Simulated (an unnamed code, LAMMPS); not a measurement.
# A ladder of settings on glassy 29Li2O-71TiO2 (mol %) (114 atoms), part 2 of 4

Aim: see how far forces, energy, pressure and gap of glassy 29Li2O-71TiO2 (mol %) (114 atoms) move when the settings change, and what each change costs. A setting counts as converged where the r.m.s. difference of forces stays under 1 % of the r.m.s. force.

unnamed code; Kohn-Sham DFT, PBE, PAW (set soft_2), plane waves.

The cell: 22 Li, 27 Ti and 65 O. The quench rate of 30 K/ps far exceeds what a furnace or splat quench reaches. The network of bonds at the start is that of the classical potential that made the cell. Only the Γ point is sampled, in a cell whose shortest periodic width is 11 Å.

So far. Step 3 (Plane-wave single point): The r.m.s. force component of 0.82 eV/Å and the pressure of 3.1 GPa set the scale for the differences below.

## 4. Functional HSE06

HSE06 mixes in a quarter of exact exchange at short range, which counters self-interaction, at a higher cost.

This step: Kohn-Sham DFT, HSE06, PAW (set soft_2), plane waves (unnamed code).

Contents of input.yaml:

```yaml
crystal:
  lattice:
    - [10.83234, 0.0, 0.0]
    - [0.0, 10.83234, 0.0]
    - [0.0, 0.0, 10.83234]
  atoms:
    [... the 114 atom lines of step 3 ...]
kpoints:
  mp_grid: { grid: [1, 1, 1] }
hamiltonian:
  xc: hse06
scf:
  occupations: { method: fixed }
output:
  forces: true
  stress: true
  populations: true
  dos:
    method: { smearing: { sigma: 0.15 } }
    de: 0.1
    projected: { site_lists: { Li: [Li], O: [O], Ti: [Ti] } }
  eigenvalues: true
```

Run with:

```console
$ dft run input.yaml --threads 8 --pin off --max-ram 15872MiB --backend cpu --events-out ev --progress --plain --runs-dir out
```

Log:

```text
Warning: output.stress: scf.convergence.dr2_threshold = 1e-7 eV (the SCF's general default) is looser than the 1.6e-9 eV advised for a printed stress (1e-10 eV for each atom of the cell: 114, of which 16 are counted). What an SCF threshold leaves in a stress goes as its square root, and in the free energy as the threshold itself, and one threshold admits the most on a small cell: [...]
Warning: output.stress: scf.exx.energy_threshold = 1e-6 eV is looser than the 1.6e-7 eV advised for a stress under a hybrid functional (1e-8 eV for each atom of the cell: 114, of which 16 are counted). Every SCF of the exchange loop can meet its threshold on dr2 while the loop round them stops early: [...]
exact exchange: scf.exx.singularity resolves to wigner_seitz, which cuts the screened interaction at the faces of the exchange supercell's Wigner-Seitz cell, so that each pair interacts once, at the shortest of its separations (the periodic images that this leaves out come, [...]
[...]
davidson cushion auto → on  (no smearing: the cushion is to keep the highest requested band from converging to the state above it; pin scf.eigensolver.cushion to override)
Crystal: 114 atoms, lattice volume = 1271.062 Å³
Basis set: ecut = 420 eV, 24837 PW (Γ), exchange–correlation on 150×150×150 points (8 copies of the dense FFT grid, shifted against one another)
Bands: 504, of which v1, the nominal top of the filled ones, is band 390 counted from 1 (389 counted from 0)
Symmetry: 1 space group operations
[...]
k-points: 1
[...]
SCF iter   1: F=—  HF=-109019.290693 eV  |F-HF|=—  |Δ(HF+E_count)|=         —  Δρ=4.25e-3  dr2=2.73e-1  ethr=1.77e-3  ⟨swp⟩=7.0  Hψ=2195  notcnv=0
[...]
SCF iter   5: F=—  HF=-109019.311230 eV  |F-HF|=—  |Δ(HF+E_count)|=   2.58e-3  Δρ=4.11e-4  dr2=1.77e-3  ethr=2.25e-7  ⟨swp⟩=3.0  Hψ=2315  notcnv=0
SCF iter   6: F=-109019.311281 eV  HF=-109019.311266 eV  |F-HF|=1.49e-5  |Δ(HF+E_count)|=   3.63e-5  Δρ=1.54e-4  dr2=1.95e-4  ethr=2.25e-7  ⟨swp⟩=3.0  Hψ=1162  notcnv=0
SCF 1 stopped early in 6 iterations: F = -109019.311281 eV  dr2 = 1.95e-4
[...]
Exchange kernel: α = 0.2500, screened, ω = 0.2079 Å⁻¹, Wigner–Seitz truncation, v(0) = 941.8780 eV·Å³, q-mesh 1×1×1, nearest image of the exchange supercell L = 10.83 Å, pair-density grid 54×54×54, without the augmentation charges, whose exchange is taken in its separable form (sized by the pseudopotential files, [...]
Frozen-core exchange: fock
SCF iter   1: F=—  HF=-109000.275849 eV  |F-HF|=—  |Δ(HF+E_count)|=         —  Δρ=3.05e-2  dr2=1.76e1  ethr=2.49e-7  ⟨swp⟩=9.0  Hψ=3265  notcnv=0
[...]
SCF iter   9: F=—  HF=-108996.402131 eV  |F-HF|=—  |Δ(HF+E_count)|=   1.31e-3  Δρ=2.23e-4  dr2=9.18e-4  ethr=1.20e-8  ⟨swp⟩=5.0  Hψ=1677  notcnv=0
SCF iter  10: F=-108996.401915 eV  HF=-108996.401939 eV  |F-HF|=2.45e-5  |Δ(HF+E_count)|=   1.92e-4  Δρ=5.23e-5  dr2=4.10e-5  ethr=1.20e-8  ⟨swp⟩=4.0  Hψ=1626  notcnv=0
SCF 2 stopped early in 10 iterations: F = -108996.401915 eV  dr2 = 4.10e-5
  Residual-converged pass: ⟨swp⟩=3.0  Hψ=1355  notcnv=0  max |occ|·‖R‖ = 5.4e-6 eV (tolerance 6.7e-6 eV)  dr2=4.11e-5  dr2_onsite=4.18e-6  max |Δocc| = 0.0e0
[...]
hybrid outer 1: dexx = +6.603e-1 eV, tail = 1.05e-3 eV
[...]
Frozen-core exchange: fock
SCF iter   1: F=—  HF=-108996.387835 eV  |F-HF|=—  |Δ(HF+E_count)|=         —  Δρ=8.18e-5  dr2=5.84e-5  ethr=6.72e-7  ⟨swp⟩=3.0  Hψ=1234  notcnv=0
[...]
SCF iter   7: F=—  HF=-108996.387854 eV  |F-HF|=—  |Δ(HF+E_count)|=   5.62e-8  Δρ=1.24e-6  dr2=1.39e-8  ethr=7.73e-12 (applied; sched 5.16e-12)  ⟨swp⟩=4.0  Hψ=1442  notcnv=0
SCF iter   8: F=-108996.387854 eV  HF=-108996.387854 eV  |F-HF|=9.60e-10  |Δ(HF+E_count)|=   2.56e-9  Δρ=5.18e-7  dr2=7.40e-9  ethr=1.38e-11 (applied; sched 1.52e-12)  ⟨swp⟩=2.0  Hψ=1109  notcnv=0
SCF 3 converged in 8 iterations: F = -108996.387854 eV  dr2 = 7.40e-9
[...]
hybrid outer 2: dexx = +2.933e-5 eV, tail = 2.05e-7 eV, Δε = 3.58e-3 eV (about 5.38e-5 eV left of the loop's levels), ΔF = 1.06e-2 eV/Å (tail 9.38e-4)
[...]
Frozen-core exchange: fock
SCF iter   1: F=—  HF=-108996.387854 eV  |F-HF|=—  |Δ(HF+E_count)|=         —  Δρ=2.25e-6  dr2=7.41e-8  ethr=1.31e-10  ⟨swp⟩=8.0  Hψ=1473  notcnv=0
[...]
SCF iter   2: F=-108996.387854 eV  HF=-108996.387854 eV  |F-HF|=8.40e-9  |Δ(HF+E_count)|=   1.77e-8  Δρ=8.33e-7  dr2=1.12e-8  ethr=9.06e-12  ⟨swp⟩=3.0  Hψ=1202  notcnv=0
SCF 4 converged in 2 iterations: F = -108996.387854 eV  dr2 = 1.12e-8
[...]
hybrid SCF converged: 3 outer / 20 inner (+6 warm-up), last move |dexx| = 1.37e-8 eV, tail = 2.44e-8 eV
Stability not checked: this state was not tested for a lower state beside it, because the functional holds exact exchange (a hybrid, or Hartree-Fock), whose exchange loop this test does not read (fock_operator; see scf.lower_state_search)
Free energy (F): -108996.387854 eV
Frozen-core exchange: fock
[...]
Internal energy: -108996.387854 eV  (E = F + TS)
E sigma→0 (E₀):  -108996.387854 eV
Fermi energy:    5.301687 eV
[...]
Σ components = -108996.387854   (vs F -108996.387854, Δ=1.46e-11)
--- Forces (eV/Å), atoms counted from 1 ---
  atom   1  Li    -0.30156468    -0.25941219    -0.09459823
  atom   2  Li    -0.15531377    -0.05548040    -0.07733317
  atom   3  Li    -0.23231006     0.01460576     0.36926498
  atom   4  Li     0.55383242    -0.36437014    -0.37553119
[...]
atom 114  O     -0.23260765     0.55653487     0.04711936
  max |Σ_I F_I| component: 9.60e-5 eV/Å
--- Stress (GPa, compression-positive) ---
       -2.625663       1.379528      -1.671035
        1.379528      -1.882080       0.754151
       -1.671035       0.754150      -3.179804
  P = ⅓ Tr σ = -2.5625 GPa (-25.625 kbar)
--- Band table (eV) ---
[...]
--- Löwdin populations: 114 sites ---
  site symbol       q [e]
     0     Li      2.2536
     1     Li      2.2725
     2     Li      2.2678
[...]
113      O      6.7670
  spilling = 0.005135 (of n_electrons = 780.000000)
```

Run time: 2.7 min. Hardware: 8 threads of Intel Xeon 6975P-C (Granite Rapids), shared host; peak memory 5.4 GiB; 20 min of CPU time.

The program notes that the exchange threshold is loose for the stress and the SCF threshold is loose for the stress.

Forces differ from the reference by 142 meV/Å r.m.s., 17 % of their size; the pressure by -5.7 GPa and the gap by +1.5 eV. It took 2.7 min and 26 cycles; the reference's time can't be set against it, since the two runs asked for unlike analyses.

The run gave:

- free energy: -108996.3879 eV
- free energy per atom: -956.1087 eV/atom
- SCF cycles: 26
- pressure: -2.563 GPa
- r.m.s. force component: 0.8167 eV/Å
- longest force: 2.992 eV/Å
- Fermi energy: 5.302 eV
- gap (highest filled to lowest empty level): 3.648 eV
- spilling of the projection: 0.005135

Length of the force by element and coordination:

```
element  coordination  atoms  mean length of the force (eV/Å)  spread  least   most
     Li           all     22                            0.568   0.300  0.182   1.45
     Li             3      2                            0.559   0.150  0.409  0.708
     Li             4     14                            0.659   0.324  0.182   1.45
     Li             5      5                            0.371   0.123  0.213  0.583
     Li             6      1                            0.293       0  0.293  0.293
      O           all     65                             1.20   0.603  0.174   2.89
      O             2      4                             1.53   0.381   1.05   2.05
      O             3     30                             1.25   0.642  0.174   2.59
      O             4     22                             1.07    0.53  0.189   2.72
      O             5      9                             1.16   0.631  0.555   2.89
     Ti           all     27                             1.82   0.682  0.422   2.99
     Ti             4      3                            0.676   0.234  0.422  0.987
     Ti             5     18                             1.97   0.610  0.909   2.99
     Ti             6      6                             1.95   0.460   1.20   2.51
```

Löwdin charges by element and coordination (they lack the spilled electrons, 0.035 e an atom on average):

```csv
element,coordination,atoms,mean charge (e),spread,least,most
Li,all,22,0.731,0.0098,0.711,0.751
Li,3,2,0.749,0.0021,0.746,0.751
Li,4,14,0.734,0.0054,0.725,0.746
Li,5,5,0.719,0.0057,0.711,0.728
Li,6,1,0.724,0,0.724,0.724
O,all,65,-0.809,0.085,-1.11,-0.652
O,2,4,-0.680,0.0188,-0.704,-0.652
O,3,30,-0.771,0.0498,-0.870,-0.671
O,4,22,-0.830,0.0518,-0.941,-0.745
O,5,9,-0.945,0.074,-1.11,-0.860
Ti,all,27,1.50,0.0264,1.43,1.55
Ti,4,3,1.47,0.0331,1.43,1.51
Ti,5,18,1.50,0.0218,1.45,1.54
Ti,6,6,1.52,0.0169,1.50,1.55
```

States in the cell by windows of 1 eV, zero at the Fermi level; the larger projections on atomic orbitals stand beside the total:

```csv
from (eV),to (eV),total,O p,Ti d
-10,-6,0.0,0.0,0.0
-6,-5,24.4,17.5,5.4
-5,-4,95.2,69.9,20.4
-4,-3,76.4,61.0,11.6
-3,-2,75.3,64.5,7.7
-2,-1,76.2,69.4,4.4
-1,0,41.4,39.0,1.5
0,1,1.1,1.0,0.0
1,3,0.0,0.0,0.0
3,4,19.3,1.3,17.2
4,5,63.6,6.8,53.5
```

With fixed occupations the program's Fermi level is the highest filled level; weight inside the gap is the broadening of levels at its edges.

Between -26 and -10 eV lie 130 more states.

The stored curve holds about 520 of the 780 electrons; the rest, give or take the few that broadening carries across the Fermi level, lie in deeper levels below its range.

The levels nearest the highest filled one (over half full), pooled over k-points and spins:

```
level less the highest filled one (eV)  occupation
                                -0.515           2
                                -0.465           2
                                -0.358           2
                                -0.300           2
                                -0.132           2
                                     0           2
                                  3.65           0
                                  3.70           0
                                  3.78           0
                                  3.82           0
                                  3.84           0
                                  3.88           0
```

## 5. Cutoff 350 eV

The basis is cut, and this run measures the price in accuracy. It goes from 420 to 350 eV.

This step: Kohn-Sham DFT, PBE, PAW (set soft_2), plane waves (unnamed code).

input.yaml, the sections that differ from step 4:

```yaml
hamiltonian:
  xc: pbe
output:
  forces: true
  stress: true
  populations: intrinsic
  dos:
    method: { smearing: { sigma: 0.08 } }
    de: 0.1
    projected: { site_lists: { Li: [Li], O: [O], Ti: [Ti] } }
  eigenvalues: true
basis:
  ecutwfc: "350 eV"
# crystal, kpoints, scf: as in step 4
```

Log:

```text
Warning: basis.ecutwfc = 350 eV is below the records' recommended 420 eV, and the density's cutoff is lower with it unless basis.ecutrho_ratio is high enough to keep the records' density cutoff: compare with a run at a higher cutoff
[...]
Crystal: 114 atoms, lattice volume = 1271.062 Å³
Basis set: ecut = 350 eV, 18949 PW (Γ), exchange–correlation on 144×144×144 points (8 copies of the dense FFT grid, shifted against one another)
Bands: 504, of which v1, the nominal top of the filled ones, is band 390 counted from 1 (389 counted from 0)
Symmetry: 1 space group operations
[...]
k-points: 1
[...]
SCF iter   1: F=—  HF=-109013.282081 eV  |F-HF|=—  |Δ(HF+E_count)|=         —  Δρ=6.58e-3  dr2=3.20e-1  ethr=1.77e-3  ⟨swp⟩=4.0  Hψ=1630  notcnv=0  defer=103
[...]
SCF iter  11: F=—  HF=-109013.305196 eV  |F-HF|=—  |Δ(HF+E_count)|=   2.20e-7  Δρ=3.49e-6  dr2=1.90e-7  ethr=9.69e-11  ⟨swp⟩=2.0  Hψ=681  notcnv=0  defer=106
SCF iter  12: F=-109013.305196 eV  HF=-109013.305196 eV  |F-HF|=6.39e-9  |Δ(HF+E_count)|=   2.90e-8  Δρ=1.79e-6  dr2=5.03e-8  ethr=1.28e-11  ⟨swp⟩=11.0  Hψ=2199  notcnv=0
SCF 1 converged in 12 iterations: F = -109013.305196 eV  dr2 = 5.03e-8
[...]
SCF converged after 12 iterations
Free energy (F): -109013.305196 eV
[...]
Internal energy: -109013.305196 eV  (E = F + TS)
E sigma→0 (E₀):  -109013.305196 eV
Fermi energy:    6.284940 eV
[...]
Σ components = -109013.305196   (vs F -109013.305196, Δ=0.00e0)
--- Forces (eV/Å), atoms counted from 1 ---
  atom   1  Li    -0.19606105    -0.20508966    -0.04687453
  atom   2  Li    -0.15783671    -0.03866614    -0.05829440
  atom   3  Li    -0.22150415     0.04338935     0.27207825
  atom   4  Li     0.51589683    -0.36840066    -0.36108598
[...]
atom 114  O     -0.06226290     0.74284876     0.14296141
  max |Σ_I F_I| component: 4.17e-5 eV/Å
--- Stress (GPa, compression-positive) ---
        2.898675       1.304442      -1.607424
        1.304443       3.730736       0.696184
       -1.607424       0.696184       2.404599
  P = ⅓ Tr σ = 3.0113 GPa (30.113 kbar)
--- Band table (eV) ---
[...]
--- intrinsic populations: 114 sites ---
  site symbol       q [e]
     0     Li      2.2640
     1     Li      2.2778
     2     Li      2.2758
[...]
113      O      6.7378
  spilling = -0.000000 (of n_electrons = 780.000000)
```

It took 6.5 s on 8 threads; peak memory 1.8 GiB.

The program notes that the cutoff lies under the one recommended for these potentials.

Forces differ from the reference by 12 meV/Å r.m.s., 1.4 % of their size, over a tolerance of 1 %; the energy by +51 meV/atom and the pressure by -0.094 GPa.

## 6. Dispersion D3(BJ)+ATM

Semilocal functionals miss long-range dispersion, so a term for it is added. Such a term doesn't depend on the density, so the levels stay.

This step: Kohn-Sham DFT, PBE+D3(BJ) with three-body term, PAW (set soft_2), plane waves (unnamed code).

input.yaml, the sections that differ from step 5:

```yaml
hamiltonian:
  xc: pbe
  dispersion: d3bjatm
output:
  forces: true
  stress: true
  populations: true
  dos:
    method: { smearing: { sigma: 0.1 } }
    de: 0.1
    projected: { site_lists: { Li: [Li], O: [O], Ti: [Ti] } }
  eigenvalues: true
# crystal, kpoints, scf: as in step 5
# basis: removed
```

Log:

```text
[...]
Crystal: 114 atoms, lattice volume = 1271.062 Å³
Basis set: ecut = 420 eV, 24837 PW (Γ), exchange–correlation on 150×150×150 points (8 copies of the dense FFT grid, shifted against one another)
Bands: 504, of which v1, the nominal top of the filled ones, is band 390 counted from 1 (389 counted from 0)
Symmetry: 1 space group operations
[...]
k-points: 1
[...]
SCF iter   1: F=—  HF=-109042.101917 eV  |F-HF|=—  |Δ(HF+E_count)|=         —  Δρ=4.25e-3  dr2=2.70e-1  ethr=1.77e-3  ⟨swp⟩=4.0  Hψ=1632  notcnv=0  defer=103
[...]
SCF iter  11: F=—  HF=-109042.063038 eV  |F-HF|=—  |Δ(HF+E_count)|=   1.54e-7  Δρ=2.91e-6  dr2=1.27e-7  ethr=1.28e-11  ⟨swp⟩=12.0  Hψ=2247  notcnv=0
SCF iter  12: F=-109042.063038 eV  HF=-109042.063038 eV  |F-HF|=1.98e-9  |Δ(HF+E_count)|=   3.90e-8  Δρ=1.54e-6  dr2=3.91e-8  ethr=1.28e-11  ⟨swp⟩=3.0  Hψ=1286  notcnv=0
SCF 1 converged in 12 iterations: F = -109042.063038 eV  dr2 = 3.91e-8
[...]
SCF converged after 12 iterations
Free energy (F): -109042.063038 eV
[...]
Internal energy: -109042.063038 eV  (E = F + TS)
E sigma→0 (E₀):  -109042.063038 eV
Fermi energy:    6.286212 eV
[...]
Σ components = -109042.063038   (vs F -109042.063038, Δ=0.00e0)
--- Forces (eV/Å), atoms counted from 1 ---
  atom   1  Li    -0.19656824    -0.20087936    -0.04130486
  atom   2  Li    -0.16277303    -0.03383082    -0.05537009
  atom   3  Li    -0.21372521     0.04616645     0.26813965
  atom   4  Li     0.52052029    -0.36753353    -0.36083033
[...]
atom 114  O     -0.06638784     0.76051585     0.16009864
  max |Σ_I F_I| component: 3.59e-5 eV/Å
--- Stress (GPa, compression-positive) ---
        0.237373       1.311296      -1.605544
        1.311297       1.042417       0.695913
       -1.605544       0.695913      -0.268341
  P = ⅓ Tr σ = 0.3371 GPa (3.371 kbar)
--- Band table (eV) ---
[...]
--- Löwdin populations: 114 sites ---
  site symbol       q [e]
     0     Li      2.2632
     1     Li      2.2798
     2     Li      2.2767
[...]
113      O      6.6949
  spilling = 0.004643 (of n_electrons = 780.000000)
```

Wall time 8.2 s (8 threads); peak memory 2.1 GiB.

Forces differ from the reference by 4.2 meV/Å r.m.s., 0.51 % of their size; the pressure by -2.8 GPa.

## 7. JTH PAW set (1380 eV)

The potentials are swapped, which tests an error that a higher cutoff doesn't remove. Both sets freeze the same number of core electrons. Besides, the cutoff goes from 420 to 1380 eV.

This step: Kohn-Sham DFT, PBE, PAW (jth set), plane waves (unnamed code).

input.yaml: that of step 6 with these lines changed.

```diff
@@ -11,3 +11,3 @@
   xc: pbe
-  dispersion: d3bjatm
+  pseudopotentials: { kind: paw, source: jth }
 scf:
```

Log:

```text
Warning: <dir> the checks of this Li dataset prove no rule for summing its radial tables, as where they were carried onto another mesh than they were made on, and Gregory's rule is taken, under which a leading mesh point left out moves its sums only by what lay on the interval it spanned. [...]
Warning: <dir> the checks of this Ti dataset prove no rule for summing its radial tables, as where they were carried onto another mesh than they were made on, and Gregory's rule is taken, under which a leading mesh point left out moves its sums only by what lay on the interval it spanned. [...]
Warning: <dir> the checks of this O dataset prove no rule for summing its radial tables, as where they were carried onto another mesh than they were made on, and Gregory's rule is taken, under which a leading mesh point left out moves its sums only by what lay on the interval it spanned. [...]
Ti: projections on atomic orbitals take those of the free atom [Ne] 3s2 3p6 3d2 4s2, of charge +0.00 (hamiltonian.pseudopotentials.projection_atoms); the dataset's partial waves leave at most 1.9e-4 of an orbital's norm unspanned inside its sphere
[...]
Crystal: 114 atoms, lattice volume = 1271.062 Å³
Basis set: ecut = 1380 eV, 148093 PW (Γ), exchange–correlation on 270×270×270 points (8 copies of the dense FFT grid, shifted against one another)
Bands: 504, of which v1, the nominal top of the filled ones, is band 390 counted from 1 (389 counted from 0)
Symmetry: 1 space group operations
[...]
k-points: 1
[...]
SCF iter   1: F=—  HF=-109046.955608 eV  |F-HF|=—  |Δ(HF+E_count)|=         —  Δρ=1.00e-1  dr2=1.60e2  ethr=3.10e-3  ⟨swp⟩=5.0  Hψ=2331  notcnv=0  defer=109
[...]
SCF iter  15: F=—  HF=-109011.364961 eV  |F-HF|=—  |Δ(HF+E_count)|=   3.71e-7  Δρ=6.00e-6  dr2=4.95e-7  ethr=1.36e-10  ⟨swp⟩=2.0  Hψ=741  notcnv=0  defer=106
SCF iter  16: F=-109011.364961 eV  HF=-109011.364961 eV  |F-HF|=2.37e-8  |Δ(HF+E_count)|=   6.53e-8  Δρ=1.96e-6  dr2=4.79e-8  ethr=1.28e-11  ⟨swp⟩=10.0  Hψ=2871  notcnv=0
SCF 1 converged in 16 iterations: F = -109011.364961 eV  dr2 = 4.79e-8
[...]
SCF converged after 16 iterations
Free energy (F): -109011.364961 eV
[...]
Internal energy: -109011.364961 eV  (E = F + TS)
E sigma→0 (E₀):  -109011.364961 eV
Fermi energy:    6.365771 eV
[...]
Σ components = -109011.364961   (vs F -109011.364961, Δ=0.00e0)
--- Forces (eV/Å), atoms counted from 1 ---
  atom   1  Li    -0.18083433    -0.20120517    -0.03467460
  atom   2  Li    -0.15927180    -0.03549142    -0.05592182
  atom   3  Li    -0.21873841     0.04819048     0.25504617
  atom   4  Li     0.51552690    -0.36643539    -0.35680529
[...]
atom 114  O     -0.07368126     0.78032946     0.18284451
  max |Σ_I F_I| component: 9.99e-5 eV/Å
--- Stress (GPa, compression-positive) ---
        3.413957       1.306816      -1.625096
        1.306816       4.237564       0.716692
       -1.625096       0.716692       2.899156
  P = ⅓ Tr σ = 3.5169 GPa (35.169 kbar)
--- Band table (eV) ---
[...]
--- Löwdin populations: 114 sites ---
  site symbol       q [e]
     0     Li      2.8756
     1     Li      3.0042
     2     Li      2.9404
[...]
113      O      6.5775
  spilling = 0.002300 (of n_electrons = 780.000000)
```

Wall time 43 s (8 threads); peak memory 11 GiB; 5.5 min of CPU time.

Notices of the run: radial quadrature taken.

Keys that differ from the reference: hamiltonian.pseudopotentials.kind = "paw" and hamiltonian.pseudopotentials.source = "jth".

Forces differ from the reference by 17 meV/Å r.m.s., 2.0 % of their size; the pressure by +0.41 GPa. It took 43 s and 16 cycles; the reference's time can't be set against it, since the two runs asked for unlike analyses.

[end of part 2 of 4]

[Logs are printed without paths, hosts, clocks, repeated set-up lines and the standing remarks that a program may print on its own settings, such as how far it seeks lower states.]

[Hosts, paths, dates, database ids (printed as entryN), source tags and the programs' standing remarks are cut or masked in the printed files.]
